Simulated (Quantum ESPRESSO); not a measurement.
## Magnetic state of two Fe on Ti sites of TiO2, 4.59 Å apart from several starts

Aim: find out which collinear order of two Fe on Ti sites of TiO2, 4.59 Å apart costs least.

Program: Quantum ESPRESSO 7.5. Level of theory: PBE; plane waves with GBRV 1.5 PBE potentials, no spin-orbit coupling. Results are calculated unless marked as measured.

**1. Set-up**

The cell holds 24 atoms: 2 Fe, 6 Ti and 16 O. Cell: a = 9.188 Å, b = 4.594 Å, c = 5.918 Å, α = 90.0°, β = 90.0°, γ = 90.0°. It derives from TiO2.

The lattice constants of the host were typed from memory of published values.

**2. Start 1: ferro ++**

The signs are those of the starting moments on the seeded atoms, the atoms that are given a moment.

pw.in reads:

```
&CONTROL
  calculation = 'scf'
  prefix = 'pwscf'
  outdir = './tmp'
  pseudo_dir = './pseudo'
  disk_io = 'nowf'
/
&SYSTEM
  ibrav = 0
  celldm(1) = 8
  nat = 24
  ntyp = 3
  ecutwfc = 40
  ecutrho = 280
  nbnd = 130
  occupations = 'smearing'
  smearing = 'fd'
  degauss = 0.00367493
  nspin = 2
  starting_magnetization(1) = 0.2188
  starting_magnetization(2) = 0
  starting_magnetization(3) = 0
/
&ELECTRONS
  conv_thr = 4.8d-08
  electron_maxstep = 150
  mixing_beta = 0.3
/
ATOMIC_SPECIES
Fe     55.8450 fe_pbe_v1.5.uspp.F.UPF
Ti     47.8670 ti_pbe_v1.4.uspp.F.UPF
O      15.9990 o_pbe_v1.2.uspp.F.UPF
CELL_PARAMETERS alat
   2.1703504541327    0.0000000000000    0.0000000000000
   0.0000000000000    1.0851752270663    0.0000000000000
   0.0000000000000    0.0000000000000    1.3979249006919
ATOMIC_POSITIONS crystal
Fe      0.0000000000    0.0000000000    0.0000000000
Ti      0.2500000000    0.5000000000    0.2500000000
O       0.1525000000    0.3050000000    0.0000000000
O       0.3475000000    0.6950000000    0.0000000000
O       0.4025000000    0.1950000000    0.2500000000
O       0.0975000000    0.8050000000    0.2500000000
Ti      0.0000000000    0.0000000000    0.5000000000
Ti      0.2500000000    0.5000000000    0.7500000000
O       0.1525000000    0.3050000000    0.5000000000
O       0.3475000000    0.6950000000    0.5000000000
O       0.4025000000    0.1950000000    0.7500000000
O       0.0975000000    0.8050000000    0.7500000000
Fe      0.5000000000    0.0000000000    0.0000000000
Ti      0.7500000000    0.5000000000    0.2500000000
O       0.6525000000    0.3050000000    0.0000000000
O       0.8475000000    0.6950000000    0.0000000000
O       0.9025000000    0.1950000000    0.2500000000
O       0.5975000000    0.8050000000    0.2500000000
Ti      0.5000000000    0.0000000000    0.5000000000
Ti      0.7500000000    0.5000000000    0.7500000000
O       0.6525000000    0.3050000000    0.5000000000
O       0.8475000000    0.6950000000    0.5000000000
O       0.9025000000    0.1950000000    0.7500000000
O       0.5975000000    0.8050000000    0.7500000000
K_POINTS automatic
3 5 4 0 0 0
```

Launch:

```console
OMP_NUM_THREADS=1 mpirun -n 4 pw.x -nk 4 -in pw.in > pw.out
```

Log:

```text
Program PWSCF v.7.5 starts

     Found identity + ( -0.5000  0.0000  0.0000) symmetry
     This is a supercell, fractional translations are disabled
     Message from routine setup:
     using ibrav=0 with symmetry is DISCOURAGED, use correct ibrav instead

     K-points division:     npool     =       4
     Subspace diagonalization in iterative solution of the eigenvalue problem:

     G-vector sticks info
     --------------------
     sticks:   dense  smooth     PW     G-vecs:    dense   smooth      PW
     Sum        3371    1923    547               133369    57615    8739

     Using Slab Decomposition

     bravais-lattice index     =            0
     lattice parameter (alat)  =       8.0000  a.u.
     unit-cell volume          =    1685.7126 (a.u.)^3
     number of atoms/cell      =           24
     number of atomic types    =            3
     number of electrons       =       200.00
     number of Kohn-Sham states=          130
     kinetic-energy cutoff     =      40.0000  Ry
     charge density cutoff     =     280.0000  Ry
     scf convergence threshold =      4.8E-08
     mixing beta               =       0.3000
     number of iterations used =            8  plain     mixing
     Exchange-correlation= SLA  PW   PBE  PBE
                           (   1   4   3   4   0   0   0)

     celldm(1)=   8.000000  celldm(2)=   0.000000  celldm(3)=   0.000000
     celldm(4)=   0.000000  celldm(5)=   0.000000  celldm(6)=   0.000000

     crystal axes: (cart. coord. in units of alat)
               a(1) = (   2.170350   0.000000   0.000000 )
               a(2) = (   0.000000   1.085175   0.000000 )
               a(3) = (   0.000000   0.000000   1.397925 )

     reciprocal axes: (cart. coord. in units 2 pi/alat)
               b(1) = (  0.460755  0.000000  0.000000 )
               b(2) = (  0.000000  0.921510  0.000000 )
               b(3) = (  0.000000  0.000000  0.715346 )

     PseudoPot. # 1 for Fe read from file:
     fe_pbe_v1.5.uspp.F.UPF
     Pseudo is Ultrasoft + core correction, Zval = 16.0
     Generated by new atomic code, or converted to UPF format
     Using radial grid of  861 points,  6 beta functions with:
                l(1) =   0
                l(2) =   0
                l(3) =   1
                l(4) =   1
                l(5) =   2
                l(6) =   2
     Q(r) pseudized with  8 coefficients,  rinner =    1.000   1.000   1.000
                                                       1.000   1.000

     PseudoPot. # 2 for Ti read from file:
     ti_pbe_v1.4.uspp.F.UPF
     Pseudo is Ultrasoft + core correction, Zval = 12.0
     Generated by new atomic code, or converted to UPF format
     Using radial grid of  851 points,  6 beta functions with:
                l(1) =   0
                l(2) =   0
                l(3) =   1
                l(4) =   1
                l(5) =   2
                l(6) =   2
     Q(r) pseudized with  6 coefficients,  rinner =    1.000   1.000   1.000
                                                       1.000   1.000

     PseudoPot. # 3 for O  read from file:
     o_pbe_v1.2.uspp.F.UPF
     Pseudo is Ultrasoft + core correction, Zval =  6.0
     Generated by new atomic code, or converted to UPF format
     Using radial grid of  737 points,  5 beta functions with:
                l(1) =   0
                l(2) =   0
                l(3) =   1
                l(4) =   1
                l(5) =   2
     Q(r) pseudized with  8 coefficients,  rinner =    0.900   0.900   0.900
                                                       0.900   0.900

     atomic species   valence    mass     pseudopotential
     Fe               16.00    55.84500     Fe( 1.00)
     Ti               12.00    47.86700     Ti( 1.00)
     O                 6.00    15.99900     O ( 1.00)

     Starting magnetic structure
     atomic species   magnetization
     Fe              0.219
     Ti              0.000
     O               0.000

      4 Sym. Ops., with inversion, found

   Cartesian axes

     site n.     atom                  positions (alat units)
         1        Fe     tau(   1) = (   0.0000000   0.0000000   0.0000000  )
         2        Ti     tau(   2) = (   0.5425876   0.5425876   0.3494812  )
         3        O      tau(   3) = (   0.3309784   0.3309784   0.0000000  )
         4        O      tau(   4) = (   0.7541968   0.7541968   0.0000000  )
         5        O      tau(   5) = (   0.8735661   0.2116092   0.3494812  )
         6        O      tau(   6) = (   0.2116092   0.8735661   0.3494812  )
         7        Ti     tau(   7) = (   0.0000000   0.0000000   0.6989625  )
         8        Ti     tau(   8) = (   0.5425876   0.5425876   1.0484437  )
         9        O      tau(   9) = (   0.3309784   0.3309784   0.6989625  )
        10        O      tau(  10) = (   0.7541968   0.7541968   0.6989625  )
        11        O      tau(  11) = (   0.8735661   0.2116092   1.0484437  )
        12        O      tau(  12) = (   0.2116092   0.8735661   1.0484437  )
        13        Fe     tau(  13) = (   1.0851752   0.0000000   0.0000000  )
        14        Ti     tau(  14) = (   1.6277628   0.5425876   0.3494812  )
        15        O      tau(  15) = (   1.4161537   0.3309784   0.0000000  )
        16        O      tau(  16) = (   1.8393720   0.7541968   0.0000000  )
        17        O      tau(  17) = (   1.9587413   0.2116092   0.3494812  )
        18        O      tau(  18) = (   1.2967844   0.8735661   0.3494812  )
        19        Ti     tau(  19) = (   1.0851752   0.0000000   0.6989625  )
        20        Ti     tau(  20) = (   1.6277628   0.5425876   1.0484437  )
        21        O      tau(  21) = (   1.4161537   0.3309784   0.6989625  )
        22        O      tau(  22) = (   1.8393720   0.7541968   0.6989625  )
        23        O      tau(  23) = (   1.9587413   0.2116092   1.0484437  )
        24        O      tau(  24) = (   1.2967844   0.8735661   1.0484437  )

     number of k points=    24  Fermi-Dirac smearing, width (Ry)=  0.0037
                       cart. coord. in units 2pi/alat
        k(    1) = (   0.0000000   0.0000000   0.0000000), wk =   0.0166667
        k(    2) = (   0.0000000   0.0000000   0.1788365), wk =   0.0333333
        k(    3) = (   0.0000000   0.0000000  -0.3576730), wk =   0.0166667
        k(    4) = (   0.0000000   0.1843020   0.0000000), wk =   0.0333333
        k(    5) = (   0.0000000   0.1843020   0.1788365), wk =   0.0666667
        [... 19 further k-points ...]

     Dense  grid:   133369 G-vectors     FFT dimensions: (  96,  48,  60)

     Smooth grid:    57615 G-vectors     FFT dimensions: (  72,  36,  45)

     Check: negative core charge=   -0.000016
     Generating pointlists ...
     new r_m :   0.1898 (alat units)  1.5183 (a.u.) for type    1
     new r_m :   0.1898 (alat units)  1.5183 (a.u.) for type    2
     new r_m :   0.1898 (alat units)  1.5183 (a.u.) for type    3

     Initial potential from superposition of free atoms

     starting charge     191.9997, renormalised to     200.0000

     negative rho (up, down):  4.313E-03 4.313E-03
     Starting wfcs are  150 randomized atomic wfcs

     Self-consistent Calculation

     iteration #  1     ecut=    40.00 Ry     beta= 0.30
     Davidson diagonalization with overlap
     ethr =  1.00E-02,  avg # of iterations =  2.0

     negative rho (up, down):  4.387E-03 4.468E-03

     total energy              =   -1731.30467261 Ry
     estimated scf accuracy    <      11.97458345 Ry

     total magnetization       =     6.75 Bohr mag/cell
     absolute magnetization    =     7.11 Bohr mag/cell

     iteration #  2     ecut=    40.00 Ry     beta= 0.30
     Davidson diagonalization with overlap
     ethr =  5.99E-03,  avg # of iterations =  3.1

     negative rho (up, down):  4.391E-03 4.452E-03

     total energy              =   -1731.49294700 Ry
     estimated scf accuracy    <      41.41975298 Ry

     total magnetization       =     1.11 Bohr mag/cell
     absolute magnetization    =     1.51 Bohr mag/cell

     iteration #  3     ecut=    40.00 Ry     beta= 0.30
     Davidson diagonalization with overlap
     ethr =  5.99E-03,  avg # of iterations =  2.0

     negative rho (up, down):  4.281E-03 4.380E-03

     total energy              =   -1734.98648499 Ry
     estimated scf accuracy    <       1.87646586 Ry

     total magnetization       =     7.38 Bohr mag/cell
     absolute magnetization    =     7.69 Bohr mag/cell

     [... further iterations left out ...]

     iteration # 19     ecut=    40.00 Ry     beta= 0.30
     Davidson diagonalization with overlap
     ethr =  4.56E-10,  avg # of iterations =  2.6

     negative rho (up, down):  4.075E-03 4.177E-03

     total energy              =   -1735.09263608 Ry
     estimated scf accuracy    <       0.00000042 Ry

     total magnetization       =     6.09 Bohr mag/cell
     absolute magnetization    =     6.57 Bohr mag/cell

     iteration # 20     ecut=    40.00 Ry     beta= 0.30
     Davidson diagonalization with overlap
     ethr =  2.12E-10,  avg # of iterations =  1.9

     negative rho (up, down):  4.075E-03 4.177E-03

     total energy              =   -1735.09263616 Ry
     estimated scf accuracy    <       0.00000006 Ry

     total magnetization       =     6.09 Bohr mag/cell
     absolute magnetization    =     6.56 Bohr mag/cell

     iteration # 21     ecut=    40.00 Ry     beta= 0.30
     Davidson diagonalization with overlap
     ethr =  2.79E-11,  avg # of iterations =  2.8

     negative rho (up, down):  4.075E-03 4.177E-03

     total energy              =   -1735.09263617 Ry
     estimated scf accuracy    <       0.00000027 Ry

     total magnetization       =     6.09 Bohr mag/cell
     absolute magnetization    =     6.56 Bohr mag/cell

     iteration # 22     ecut=    40.00 Ry     beta= 0.30
     Davidson diagonalization with overlap
     ethr =  2.79E-11,  avg # of iterations =  1.5

     negative rho (up, down):  4.075E-03 4.178E-03

     Magnetic moment per site  (integrated on atomic sphere of radius R)
     atom   1 (R=0.190)  charge= 12.9162  magn=  2.4254
     atom   2 (R=0.190)  charge=  8.4901  magn=  0.0258
     atom   3 (R=0.190)  charge=  5.3771  magn=  0.0438
     atom   4 (R=0.190)  charge=  5.3771  magn=  0.0436
     atom   5 (R=0.190)  charge=  5.3732  magn=  0.0366
     atom   6 (R=0.190)  charge=  5.3732  magn=  0.0366
     atom   7 (R=0.190)  charge=  8.4833  magn=  0.0195
     atom   8 (R=0.190)  charge=  8.4901  magn=  0.0258
     atom   9 (R=0.190)  charge=  5.4200  magn=  0.0095
     atom  10 (R=0.190)  charge=  5.4200  magn=  0.0096
     atom  11 (R=0.190)  charge=  5.3732  magn=  0.0366
     atom  12 (R=0.190)  charge=  5.3732  magn=  0.0366
     atom  13 (R=0.190)  charge= 12.9164  magn=  2.4233
     atom  14 (R=0.190)  charge=  8.4901  magn=  0.0258
     atom  15 (R=0.190)  charge=  5.3771  magn=  0.0436
     atom  16 (R=0.190)  charge=  5.3771  magn=  0.0438
     atom  17 (R=0.190)  charge=  5.3732  magn=  0.0366
     atom  18 (R=0.190)  charge=  5.3732  magn=  0.0366
     atom  19 (R=0.190)  charge=  8.4833  magn=  0.0194
     atom  20 (R=0.190)  charge=  8.4901  magn=  0.0258
     atom  21 (R=0.190)  charge=  5.4200  magn=  0.0096
     atom  22 (R=0.190)  charge=  5.4200  magn=  0.0095
     atom  23 (R=0.190)  charge=  5.3732  magn=  0.0366
     atom  24 (R=0.190)  charge=  5.3732  magn=  0.0366

     End of self-consistent calculation

     [... lines left out ...]
     the Fermi energy is     9.4768 ev

!    total energy              =   -1735.09263616 Ry
     estimated scf accuracy    <       0.00000005 Ry
     smearing contrib. (-TS)   =      -0.00410321 Ry
     internal energy E=F+TS    =   -1735.08853295 Ry

     The total energy is F=E-TS. E is the sum of the following terms:
     one-electron contribution =    -753.67485943 Ry
     hartree contribution      =     472.55850774 Ry
     xc contribution           =    -282.81057145 Ry
     ewald contribution        =   -1171.16160981 Ry

     total magnetization       =     6.09 Bohr mag/cell
     absolute magnetization    =     6.56 Bohr mag/cell

     convergence has been achieved in  22 iterations

=------------------------------------------------------------------------------=
   JOB DONE.
=------------------------------------------------------------------------------=
```

The job ended after 12 min (4 MPI ranks of Intel Xeon at 2.70GHz, shared host; peak memory 1.8 GiB).

Spin moment in the atom's sphere by atom:

```csv
atom,spin moment in the atom's sphere (μB)
Fe1,2.43
Ti2,0.03
O3,0.04
O4,0.04
O5,0.04
O6,0.04
Ti7,0.02
Ti8,0.03
O9,0.01
O10,0.01
O11,0.04
O12,0.04
Fe13,2.42
Ti14,0.03
O15,0.04
O16,0.04
O17,0.04
O18,0.04
Ti19,0.02
Ti20,0.03
O21,0.01
O22,0.01
O23,0.04
O24,0.04
```

Read from the output:

```
smearing term TS       : 0.05583 eV
magnetization          : 6.091 μB
absolute magnetization : 6.564 μB
final state            : ferromagnetic
```

Spin density in the ab plane at fractional z = 0.000, with atoms of Fe and O within 0.2 Å of it.

Values in e/Å³, 7 rows by 16 columns, each cell a mean:
```
2.0 0.2 0.0 0.0 0.0 0.0 0.1 1.2 2.0 0.2 0.0 0.0 0.0 0.0 0.1 1.2
0.1 0.0 0.0 0.0 0.0 0.1 0.0 0.0 0.1 0.0 0.0 0.0 0.0 0.1 0.0 0.0
0.0 0.0 0.0 0.0 0.0 0.0 0.0 0.0 0.0 0.0 0.0 0.0 0.0 0.0 0.0 0.0
0.0 0.0 0.0 0.0 0.0 0.0 0.0 0.0 0.0 0.0 0.0 0.0 0.0 0.0 0.0 0.0
0.0 0.0 0.1 0.0 0.0 0.0 0.0 0.0 0.0 0.0 0.1 0.0 0.0 0.0 0.0 0.0
0.2 0.0 0.0 0.0 0.0 0.0 0.0 0.1 0.2 0.0 0.0 0.0 0.0 0.0 0.0 0.1
3.5 0.3 0.0 0.0 0.0 0.0 0.1 2.0 3.5 0.3 0.0 0.0 0.0 0.0 0.1 2.0
```
Columns run along a (9.2 Å), rows up along b (4.6 Å). Atoms in or near the plane, at fractional coordinates: Fe at (0.00, 0.00), O at (0.15, 0.30), O at (0.35, 0.69), Fe at (0.50, 0.00), O at (0.65, 0.30), O at (0.85, 0.69).

Valence density in the ab plane at fractional z = 0.000, with atoms of Fe and O within 0.2 Å of it. It is the smooth field of the valence electrons, not physical close to the nuclei.

Values in e/Å³, 7 rows by 16 columns, each cell a mean:
```
11  1  0  0  0  0  1  6 11  1  0  0  0  0  1  6
 0  0  0  0  1  4  3  0  0  0  0  0  1  4  3  0
 0  0  0  0  1  4  2  0  0  0  0  0  1  4  2  0
 0  0  1  1  0  0  0  0  0  0  1  1  0  0  0  0
 0  2  6  3  0  0  0  0  0  2  6  3  0  0  0  0
 1  1  3  1  0  0  0  1  1  1  3  1  0  0  0  1
15  1  0  0  0  0  0 11 15  1  0  0  0  0  0 11
```
Columns run along a (9.2 Å), rows up along b (4.6 Å). Atoms in or near the plane, at fractional coordinates: Fe at (0.00, 0.00), O at (0.15, 0.30), O at (0.35, 0.69), Fe at (0.50, 0.00), O at (0.65, 0.30), O at (0.85, 0.69).

(Part 1 of 2 ends here.)

[Logs and program files are shortened in this print: banners, set-up blocks, solver, clock and traceback lines can be left out without a mark of their own.]

[Logs are printed without paths, hosts, clocks, repeated set-up lines and the standing remarks that a program may print on its own settings, such as how far it seeks lower states.]

[Hosts, paths, dates, database ids (printed as entryN), source tags and the programs' standing remarks are cut or masked in the printed files.]

[Where a cell is said to come from a database of computed structures, the database is the Materials Project.]
